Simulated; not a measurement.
Entries from a set of simulations; values are calculated unless marked as measured.

```
3-layer 1T-PbCl2 (AA) in a perpendicular field
1.0
     4.34647    0.00000    0.00000
    -2.17323    3.76415    0.00000
     0.00000    0.00000   32.43418
Cl Pb
6 3
Direct
  0.66667 0.33333 0.27749
  0.33333 0.66667 0.36999
  0.66667 0.33333 0.45396
  0.33333 0.66667 0.54604
  0.66667 0.33333 0.63001
  0.33333 0.66667 0.72251
  0.00000 0.00000 0.32389
  0.00000 0.00000 0.50000
  0.00000 0.00000 0.67611
# method: plane-wave DFT, PBE-D3(BJ), built-in PAW (and 1 further level or step)
# program: unnamed code
# settings of one run: cutoff 420 eV, 18×18×1 k-mesh, smearing width 0.02585 eV, 3 layers, stack 3-layer 1T-PbCl2 (AA), PAW set soft 2
# cost: 9 runs, 5.7 min in all on 4 threads of Intel Xeon Platinum 8488C (Sapphire Rapids), shared host (the runs of this entry)
# notes: The program’s warnings: xc potential rough in thin density. Semilocal functionals give gaps that are too small, and excitons are not included. Spin-orbit coupling is left out, which matters for the bands of elements this heavy.
# gap without field: 2.85 eV
# ionisation energy, upper face: 7.19 eV
# electron affinity, upper face: 4.34 eV
# equivalent conductor thickness, atoms held: 11.8 Å
```

[Logs are printed without paths, hosts, clocks, repeated set-up lines and the standing remarks that a program may print on its own settings, such as how far it seeks lower states.]

[Hosts, paths, dates, database ids (printed as entryN), source tags and the programs' standing remarks are cut or masked in the printed files.]

[Maps of the electrostatic potential energy from the program leave out the sawtooth potential of an applied field or a dipole correction, so their vacuum need not be flat; planar profiles and work functions include it.]
